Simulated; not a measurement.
# Honeycomb PAs monolayer in a perpendicular field

Aim: how the honeycomb PAs monolayer screens a field along its normal, and what the field does to its bands. A positive field points along +c.

Program: an electronic-structure code. Level of theory: plane-wave DFT, PBE-D3(BJ), built-in PAW (set soft_1); PAW set soft_1. Results are calculated unless marked as measured.

## 1. Starting point

The cell holds 2 atoms: 1 As and 1 P. Its edges and angles: a = 3.440 Å, b = 3.440 Å, c = 33.620 Å, α = 90.0°, β = 90.0°, γ = 120.0°. Vacuum lies along c.

As a file:

```cif
data_structure
_symmetry_space_group_name_H-M 'P 1'
_symmetry_Int_Tables_number 1
_cell_length_a 3.4400
_cell_length_b 3.4400
_cell_length_c 33.6200
_cell_angle_alpha 90.000
_cell_angle_beta 90.000
_cell_angle_gamma 120.000
_cell_volume 344.54
loop_
_atom_site_label
_atom_site_type_symbol
_atom_site_fract_x
_atom_site_fract_y
_atom_site_fract_z
_atom_site_occupancy
As1 As 0.66667 0.33333 0.48037 1
P2 P 0.33333 0.66667 0.51963 1
```

## 2. Relaxing the slab

The starting cell is a guess, so the in-plane lattice and the atoms are relaxed first, with the slab cut off from its images along the normal.

The input, input.yaml:

```yaml
crystal:
  lattice:
    - [3.44, 0.0, 0.0]
    - [-1.72, 2.979127389, 0.0]
    - [0.0, 0.0, 33.6200000006]
  atoms:
    - { symbol: As, position: [0.6666666667, 0.3333333333, 0.4803688281] }
    - { symbol: P, position: [0.3333333333, 0.6666666667, 0.5196311719] }
  periodic: [true, true, false]
kpoints:
  mp_grid: { grid: [12, 12, 1] }
hamiltonian:
  xc: pbe
  dispersion: d3bj
  pseudopotentials: { kind: paw, paw: { folder: soft_1 } }
scf:
  occupations: { method: fermi_dirac, width: 0.05 }
  convergence: { dr2_threshold: 1.0e-09 }
relax:
  f_tol: 0.004
  max_steps: 90
  cell: {}
output:
  write_potential: true
  write_density: true
  volumetric_format: npy
```

Launch:

```
$ dft run input.yaml --threads 2 --pin off --max-ram 3072MiB --backend cpu --events-out ev --progress --plain --runs-dir out
```

Numbers of over 12 decimals in the logs are rounded to 6 here.

Log:

```text
Warning: relax.cell: scf.convergence.dr2_threshold = 1e-9 eV is looser than the 1.56076365083e-10 eV advised for a relaxation that steers and ends on the stress (1e-10 eV for each atom of the cell: 2, times the square of relax.cell.stress_2d_tol = 0.05 N/m over 11.3 Å (the atoms' height at the walk's start and 5 Å past either face), 4.417e-2 GPa, over a crystal's default 0.05). What an SCF threshold leaves in a stress goes as its square root, and in the free energy as the threshold itself, and one threshold admits the most on a small cell: [figures from the program's tests cut] Set scf.convergence.dr2_threshold to 1.56076365083e-10 eV or tighter. [rest of the remark cut]
Engine: dft, x86_64-unknown-linux-gnu
Pseudopotentials: kind: paw
Pseudopotential: As, paw, valence charge 15, recommended cutoff 420 eV (normal), soft_1/As.paw
Pseudopotential: P, paw, valence charge 5, recommended cutoff 420 eV (normal), soft_1/P.paw
Functional definition: PBE
  parameter kappa = 0.804
  parameter beta = 0.066725
  exchange = pbe_x(kappa = kappa, mu = beta*pi^2/3)
  correlation = pbe_c(beta = beta)
Crystal: 2 atoms, lattice volume = 344.544 Å³
Basis set: ecut = 420 eV, 6689 PW (Γ), exchange–correlation on 48×48×450 points (8 copies of the dense FFT grid, shifted against one another)
Bands: 14, of which v1, the nominal top of the filled ones, is band 10 counted from 1 (9 counted from 0)
Symmetry: 6 space group operations
Space group: P3m1 (ITA 156), of the structure as read, at distance tolerance 7.0e-5 Å
k-points: 19 of 144 (time reversal used)
Non-local potential: As, projectors of the file, l = 0: 2, l = 1: 2, l = 2: 3, l = 3: 1
Non-local potential: P, projectors of the file, l = 0: 2, l = 1: 2, l = 2: 1
PAW form: soft (Blöchl's): semilocal exchange-correlation on the pseudo side does not see the compensation charge
PAW one-centre angular grid: As, 590 points (default); XC on 64 Gauss nodes
PAW one-centre angular grid: P, 110 points (default); XC on 64 Gauss nodes
Initial density: superposition of atomic densities (neutral atoms: chi_scale 0, normalization atom)
Initial wavefunctions: pseudopotential atomic-orbital guess
Functional: x = pbe(κ = 0.804, μ = 0.219515), c = pbe(β = 0.066725)
iter 1 solved again at ethr=3.05e-3 eV; its pass at ethr=3.10e-3 eV (dr2=6.11e-1 eV) is discarded
SCF iter   1: F=—  HF=-5612.234310 eV  |F-HF|=—  |Δ(HF+E_count)|=         —  Δρ=1.19e-2  dr2=5.73e-1  ethr=3.05e-3  ⟨swp⟩=1.1  Hψ=3073  notcnv=0
preconditioner: auto → Resta (q_TF=auto, 1.698 Å⁻¹)  ε∞=1.4  [insulator: Δε(μ)=1.974 eV  Ē_g=9.850 eV  σ=0.050 eV  W_gap=1.00  n_scr=18 (ndim 8)  ℏωp=6.3 eV  f_vac=0.820  D(μ)=0.00/eV (n_scr^D=0)  ε∞_Penn≈1.4  vacuum switching on, ρ_ref=7.0e-3 e/Å³]
SCF iter   2: F=—  HF=-5612.237924 eV  |F-HF|=—  |Δ(HF+E_count)|=   3.61e-3  Δρ=7.25e-3  dr2=8.11e-1  ethr=2.86e-3  ⟨swp⟩=3.8  Hψ=766  notcnv=0
SCF iter   3: F=—  HF=-5612.173117 eV  |F-HF|=—  |Δ(HF+E_count)|=   6.48e-2  Δρ=5.14e-3  dr2=2.95e-1  ethr=2.86e-3  ⟨swp⟩=4.2  Hψ=756  notcnv=0
SCF iter   4: F=—  HF=-5612.141823 eV  |F-HF|=—  |Δ(HF+E_count)|=   3.13e-2  Δρ=2.41e-3  dr2=5.87e-2  ethr=1.48e-3  ⟨swp⟩=2.3  Hψ=612  notcnv=0
SCF iter   5: F=—  HF=-5612.134600 eV  |F-HF|=—  |Δ(HF+E_count)|=   7.22e-3  Δρ=4.94e-4  dr2=1.78e-3  ethr=2.93e-4  ⟨swp⟩=3.2  Hψ=452  notcnv=0
SCF iter   6: F=—  HF=-5612.134735 eV  |F-HF|=—  |Δ(HF+E_count)|=   1.34e-4  Δρ=1.05e-4  dr2=2.65e-5  ethr=8.89e-6  ⟨swp⟩=2.6  Hψ=426  notcnv=0
SCF iter   7: F=—  HF=-5612.134774 eV  |F-HF|=—  |Δ(HF+E_count)|=   3.89e-5  Δρ=5.72e-5  dr2=2.05e-5  ethr=1.32e-7  ⟨swp⟩=3.2  Hψ=549  notcnv=0
SCF iter   8: F=—  HF=-5612.134769 eV  |F-HF|=—  |Δ(HF+E_count)|=   5.14e-6  Δρ=1.03e-5  dr2=8.88e-7  ethr=1.02e-7  ⟨swp⟩=2.9  Hψ=503  notcnv=0
SCF iter   9: F=—  HF=-5612.134741 eV  |F-HF|=—  |Δ(HF+E_count)|=   2.72e-5  Δρ=2.11e-6  dr2=1.98e-8  ethr=4.44e-9  ⟨swp⟩=2.1  Hψ=374  notcnv=0
SCF iter  10: F=-5612.134741 eV  HF=-5612.134741 eV  |F-HF|=4.68e-10  |Δ(HF+E_count)|=   2.78e-9  Δρ=5.20e-7  dr2=5.82e-10  ethr=5.00e-12  ⟨swp⟩=11.6  Hψ=2327  notcnv=0
SCF 1 converged in 10 iterations: F = -5612.134741 eV  dr2 = 5.82e-10
  greatest PAW one-centre occupation: 0.999 electrons in one spin orbital (limit 2), on the As atom at site 0 (counted from 0), in its partial waves of l = 2
relax step   1: F+E_penalty+E_count = -5612.13474130 eV  Δ(F+E_penalty+E_count) = +0.000e0 eV  max|allowed force component| = 6.663e-3 eV/Å  Δτ_max = 0.0000 Å  P = -0.354 N/m  Ω = 344.544 Å³  fix = [c, alpha, beta]  reactions: c -0.000 N/m  (10 SCF iters, accepted)
Crystal: 2 atoms, lattice volume = 342.018 Å³
Basis set: ecut = 420 eV, 6665 PW (Γ), exchange–correlation on 48×48×450 points (8 copies of the dense FFT grid, shifted against one another)
Initial density: handed on by an earlier stage of this run
Initial wavefunctions: those handed on with the density
iter 1 solved again at ethr=1.28e-6 eV; its pass at ethr=3.10e-3 eV (dr2=2.55e-4 eV) is discarded
SCF iter   1: F=—  HF=-5612.135745 eV  |F-HF|=—  |Δ(HF+E_count)|=         —  Δρ=2.00e-4  dr2=2.97e-4  ethr=1.28e-6  ⟨swp⟩=3.2  Hψ=2203  notcnv=0
preconditioner: auto → Resta (q_TF=auto, 1.700 Å⁻¹)  ε∞=1.4  [insulator: Δε(μ)=1.759 eV  Ē_g=9.717 eV  σ=0.050 eV  W_gap=1.00  n_scr=18 (ndim 8)  ℏωp=6.3 eV  f_vac=0.825  D(μ)=0.00/eV (n_scr^D=0)  ε∞_Penn≈1.4  vacuum switching on, ρ_ref=6.8e-3 e/Å³]
SCF iter   2: F=—  HF=-5612.135636 eV  |F-HF|=—  |Δ(HF+E_count)|=   1.09e-4  Δρ=7.53e-5  dr2=2.66e-5  ethr=1.28e-6  ⟨swp⟩=2.3  Hψ=354  notcnv=0
SCF iter   3: F=—  HF=-5612.135669 eV  |F-HF|=—  |Δ(HF+E_count)|=   3.34e-5  Δρ=5.87e-5  dr2=9.07e-5  ethr=1.33e-7  ⟨swp⟩=3.3  Hψ=446  notcnv=0
SCF iter   4: F=—  HF=-5612.135658 eV  |F-HF|=—  |Δ(HF+E_count)|=   1.15e-5  Δρ=2.40e-5  dr2=2.49e-6  ethr=1.33e-7  ⟨swp⟩=2.1  Hψ=323  notcnv=0
SCF iter   5: F=—  HF=-5612.135658 eV  |F-HF|=—  |Δ(HF+E_count)|=   8.92e-7  Δρ=3.14e-6  dr2=5.83e-8  ethr=1.25e-8  ⟨swp⟩=2.4  Hψ=374  notcnv=0
SCF iter   6: F=—  HF=-5612.135633 eV  |F-HF|=—  |Δ(HF+E_count)|=   2.55e-5  Δρ=8.93e-7  dr2=2.78e-9  ethr=2.92e-10  ⟨swp⟩=3.2  Hψ=533  notcnv=0
SCF iter   7: F=-5612.135633 eV  HF=-5612.135633 eV  |F-HF|=1.06e-10  |Δ(HF+E_count)|=  2.22e-10  Δρ=2.09e-7  dr2=1.66e-10  ethr=5.00e-12  ⟨swp⟩=12.2  Hψ=1833  notcnv=0
SCF 2 converged in 7 iterations: F = -5612.135633 eV  dr2 = 1.66e-10
  Residual-converged pass: ⟨swp⟩=1.1  Hψ=343  notcnv=0  max |occ|·‖R‖ = 7.0e-9 eV (tolerance 1.0e-8 eV)  dr2=1.66e-10  dr2_onsite=9.97e-11  max |Δocc| = 4.6e-20
relax step   2: F+E_penalty+E_count = -5612.13563291 eV  Δ(F+E_penalty+E_count) = -8.916e-4 eV  max|allowed force component| = 7.512e-2 eV/Å  Δτ_max = 0.0044 Å  P = -0.138 N/m  Ω = 342.018 Å³  energy of the carried Pulay correction = +3.353e-5 eV  fix = [c, alpha, beta]  reactions: c -0.000 N/m  (7 SCF iters, accepted)
Crystal: 2 atoms, lattice volume = 339.318 Å³
Basis set: ecut = 420 eV, 6629 PW (Γ), exchange–correlation on 48×48×450 points (8 copies of the dense FFT grid, shifted against one another)
iter 1 solved again at ethr=1.85e-6 eV; its pass at ethr=3.10e-3 eV (dr2=3.71e-4 eV) is discarded
SCF iter   1: F=—  HF=-5612.134646 eV  |F-HF|=—  |Δ(HF+E_count)|=         —  Δρ=2.96e-4  dr2=3.03e-4  ethr=1.85e-6  ⟨swp⟩=3.8  Hψ=2241  notcnv=0
preconditioner: auto → Resta (q_TF=auto, 1.702 Å⁻¹)  ε∞=1.4  [insulator: Δε(μ)=1.792 eV  Ē_g=9.791 eV  σ=0.050 eV  W_gap=1.00  n_scr=18 (ndim 8)  ℏωp=6.4 eV  f_vac=0.826  D(μ)=0.00/eV (n_scr^D=0)  ε∞_Penn≈1.4  vacuum switching on, ρ_ref=7.0e-3 e/Å³]
SCF iter   2: F=—  HF=-5612.134573 eV  |F-HF|=—  |Δ(HF+E_count)|=   7.30e-5  Δρ=1.32e-4  dr2=5.15e-5  ethr=1.51e-6  ⟨swp⟩=2.7  Hψ=401  notcnv=0
SCF iter   3: F=—  HF=-5612.134602 eV  |F-HF|=—  |Δ(HF+E_count)|=   2.93e-5  Δρ=5.55e-5  dr2=7.97e-5  ethr=2.57e-7  ⟨swp⟩=3.0  Hψ=443  notcnv=0
SCF iter   4: F=—  HF=-5612.134596 eV  |F-HF|=—  |Δ(HF+E_count)|=   6.61e-6  Δρ=2.70e-5  dr2=1.76e-5  ethr=2.57e-7  ⟨swp⟩=1.9  Hψ=310  notcnv=0
SCF iter   5: F=—  HF=-5612.134595 eV  |F-HF|=—  |Δ(HF+E_count)|=   7.90e-7  Δρ=8.37e-6  dr2=1.33e-6  ethr=8.81e-8  ⟨swp⟩=1.6  Hψ=309  notcnv=0
SCF iter   6: F=—  HF=-5612.134567 eV  |F-HF|=—  |Δ(HF+E_count)|=   2.80e-5  Δρ=1.39e-6  dr2=6.28e-9  ethr=6.66e-9  ⟨swp⟩=2.6  Hψ=347  notcnv=0
SCF iter   7: F=—  HF=-5612.134567 eV  |F-HF|=—  |Δ(HF+E_count)|=   5.33e-9  Δρ=6.01e-7  dr2=1.39e-9  ethr=5.00e-12  ⟨swp⟩=12.9  Hψ=1976  notcnv=0
SCF iter   8: F=-5612.134567 eV  HF=-5612.134567 eV  |F-HF|=2.26e-10  |Δ(HF+E_count)|=  5.09e-11  Δρ=2.14e-7  dr2=1.88e-10  ethr=5.00e-12  ⟨swp⟩=10.1  Hψ=1622  notcnv=0
SCF 3 converged in 8 iterations: F = -5612.134567 eV  dr2 = 1.88e-10
relax step   3: F+E_penalty+E_count = -5612.13456703 eV  Δ(F+E_penalty+E_count) = +1.066e-3 eV  max|allowed force component| = 1.712e-1 eV/Å  Δτ_max = 0.0067 Å  P = +0.329 N/m  Ω = 339.318 Å³  energy of the carried Pulay correction = +6.963e-5 eV  fix = [c, alpha, beta]  (8 SCF iters, rejected (line search))
[...]
relax step   4: F+E_penalty+E_count = -5612.13590582 eV  Δ(F+E_penalty+E_count) = -2.729e-4 eV  max|allowed force component| = 1.014e-3 eV/Å  Δτ_max = 0.0021 Å  P = -0.003 N/m  Ω = 341.228 Å³  energy of the carried Pulay correction = +4.405e-5 eV  fix = [c, alpha, beta]  reactions: c -0.000 N/m  (7 SCF iters, accepted)
Initial wavefunctions: pseudopotential atomic-orbital guess (no wavefunctions were taken with the density)
iter 1 solved again at ethr=7.58e-6 eV; its pass at ethr=3.10e-3 eV (dr2=1.52e-3 eV) is discarded
SCF iter   1: F=—  HF=-5612.135870 eV  |F-HF|=—  |Δ(HF+E_count)|=         —  Δρ=4.48e-6  dr2=4.77e-8  ethr=7.58e-6  ⟨swp⟩=3.9  Hψ=3434  notcnv=0
eigensolver tolerance schedule: the retry pair's looser diagonalisation over-reported the residual by 31806.33 of it (diagonalisation noise at an unbounded share of the residual, at the tolerance the schedule requests for it); recorded, not acted on — ethr = c·dr2/N_el stays at c = 1.0e-1
preconditioner: auto → Resta (q_TF=auto, 1.700 Å⁻¹)  ε∞=1.4  [insulator: Δε(μ)=1.766 eV  Ē_g=9.736 eV  σ=0.050 eV  W_gap=1.00  n_scr=18 (ndim 8)  ℏωp=6.4 eV  f_vac=0.826  D(μ)=0.00/eV (n_scr^D=0)  ε∞_Penn≈1.4  vacuum switching on, ρ_ref=6.9e-3 e/Å³]
SCF iter   2: F=—  HF=-5612.135867 eV  |F-HF|=—  |Δ(HF+E_count)|=   2.59e-6  Δρ=2.41e-6  dr2=8.13e-8  ethr=2.38e-10  ⟨swp⟩=6.7  Hψ=995  notcnv=0
SCF iter   3: F=—  HF=-5612.135867 eV  |F-HF|=—  |Δ(HF+E_count)|=   1.24e-8  Δρ=1.66e-6  dr2=2.75e-8  ethr=2.38e-10  ⟨swp⟩=3.0  Hψ=467  notcnv=0
SCF iter   4: F=—  HF=-5612.135867 eV  |F-HF|=—  |Δ(HF+E_count)|=   3.39e-9  Δρ=9.44e-7  dr2=4.32e-9  ethr=1.37e-10  ⟨swp⟩=1.9  Hψ=296  notcnv=0
SCF iter   5: F=-5612.135867 eV  HF=-5612.135867 eV  |F-HF|=2.02e-10  |Δ(HF+E_count)|=  1.11e-10  Δρ=4.09e-7  dr2=4.76e-10  ethr=5.00e-12  ⟨swp⟩=15.3  Hψ=2642  notcnv=0
SCF 5 converged in 5 iterations: F = -5612.135867 eV  dr2 = 4.76e-10
relax step   5: F+E_penalty+E_count = -5612.13586700 eV  Δ(F+E_penalty+E_count) = +3.882e-5 eV  max|allowed force component| = 9.783e-4 eV/Å  Δτ_max = 0.0000 Å  P = -0.003 N/m  Ω = 341.228 Å³  fix = [c, alpha, beta]  reactions: c -0.000 N/m  stress off target by 3.43e-3 N/m on what of the cell is left free  SCF on the basis re-selected at this cell (its energy is not comparable with the rows above)  (5 SCF iters)
basis re-selected at this cell: Δ(F+E_penalty+E_count) = +3.882e-5 eV, ΔP = -0.001 N/m vs the last step (what re-selecting the basis moved, of the pressure what is left beyond the Pulay correction that the steps carried, after the strain that the cell walked since its last selection, with what the two solves' SCF thresholds leave and, on support functions, any second-order correction that the steps lacked; it is no m [...]
SCF converged after 5 iterations
Free energy (F): -5612.135867 eV
Harris-Foulkes:  -5612.135867 eV  (|F-HF|=2.02e-10)
Internal energy: -5612.135867 eV  (E = F + TS)
E sigma→0 (E₀):  -5612.135867 eV
Fermi energy:    -4.845521 eV
--- Per-component energies (eV) ---
  E_band       = -516.917128
  E_kinetic    = 163.493609
  E_local      = -29002.225916  (includes V_loc(G=0)·N_el)
  E_nonlocal   = -359.962595
  E_hartree    = 14467.461946
  E_xc         = -141.951691
  E_vxc        = -132.876191  (∫ρ·V_xc dr)
  E_paw        = -2571.740213  (= ΣΔE_a)
  E_vpaw       = -120.268775  (= ΣTr[D̂ρ^β])
  E_aug_tail   = -0.000006  (compensation charges beyond the density's cutoff)
  E_ewald      = 11833.211608
  E_disp       = -0.422611  (pairwise vdW)
  E_smearing   = -0.000000  (= −TS)
  E_closure    = -0.000000  (closes the sum)
  Σ components = -5612.135867   (vs F -5612.135867, Δ=0.00e0)
--- Forces (eV/Å), atoms counted from 1 ---
  atom   1  As     0.00000000     0.00000000     0.00097964
  atom   2  P     -0.00000000    -0.00000000    -0.00097702
  max |Σ_I F_I| component: 2.61e-6 eV/Å
--- 2D stress c σ (N/m, compression-positive) ---
       -0.003425      -0.000000      -0.000000
       -0.000000      -0.003425      -0.000000
       -0.000000      -0.000000      -0.000000
  P = ½ c Tr σ = -0.0034 N/m
--- Band table (eV; the first three rows and the last of 19) ---
  k-point 0: bands = [... 6 lower, -12.4922, -6.2727, -5.7014, -5.7014, -2.8506, -1.9278, -1.9278, -0.7511]
  k-point 1: bands = [... 6 lower, -12.4462, -6.6005, -6.2155, -5.9313, -2.5029, -1.7819, -1.6727, -0.5964]
  k-point 2: bands = [... 6 lower, -12.3592, -8.0834, -6.4347, -6.0778, -3.0907, -1.1730, -0.9067, -0.1721]
  k-point 18: bands = [... 6 lower, -15.1885, -10.5635, -7.6646, -7.5981, -3.6720, -0.7560, -0.6213, 2.5888]
  the weakly bound empty levels are not read free of the cell's end (no_gap_told)
--- Relaxed structure (4 steps of the walk, 3 accepted, 1 SCFs on fresh bases) ---
  F+E_penalty+E_count = -5612.13586700 eV   max|allowed force component| = 9.783e-4 eV/Å   (the final SCF, on the basis selected at the relaxed cell)
  cell:  # Å, volume = 341.2283 Å³
    - [3.423406, 0, 0]
    - [-1.711703, 2.964756, 0]
    - [0, 0, 33.6200000006]
  atoms:
    - { symbol: As, position: [0.666667, 0.333333, 0.480300] }
    - { symbol: P, position: [0.333333, 0.666667, 0.519700] }
```

Elapsed: 15 s, on 2 threads of Intel Xeon Platinum 8559C (Emerald Rapids), shared host; peak memory 0.54 GiB; 28 s of CPU time.

The steps of the relaxation:

| step | energy less that of the first step (eV) | largest force component (eV/Å) | volume (Å³) |
| --- | --- | --- | --- |
| 1 | 0.0000 | 0.0067 | 344.54 |
| 2 | -0.0009 | 0.0751 | 342.02 |
| 3 | 0.0002 | 0.1712 | 339.32 |
| 4 | -0.0012 | 0.0010 | 341.23 |
| 5* | -0.0011 | 0.0010 | 341.23 |

Relaxation steps marked * repeat the geometry before them on a plane-wave basis chosen anew for their cell, so energy and pressure can jump there. Relaxation step 3 was tried and not accepted.

The run keeps the 6 symmetry operations that it works with, so distortions that break them were not tested.

| cell as run | before | after | change |
| --- | --- | --- | --- |
| a (Å) | 3.440 | 3.423 | -0.5 % |
| b (Å) | 3.440 | 3.423 | -0.5 % |

The relaxed structure:

```xyz
2
Lattice="3.4234 0.0000 0.0000 -1.7117 2.9648 0.0000 0.0000 0.0000 33.6200" Properties=species:S:1:pos:R:3
As    1.7117    0.9883   16.1477
P     0.0000    1.9765   17.4723
```

The lattice constant a goes from 3.440 to 3.423 Å.

[end of part 1 of 2]

[Logs are printed without paths, hosts, clocks, repeated set-up lines and the standing remarks that a program may print on its own settings, such as how far it seeks lower states.]

[Hosts, paths, dates, database ids (printed as entryN), source tags and the programs' standing remarks are cut or masked in the printed files.]

[Maps of the electrostatic potential energy from the program leave out the sawtooth potential of an applied field or a dipole correction, so their vacuum need not be flat; planar profiles and work functions include it.]
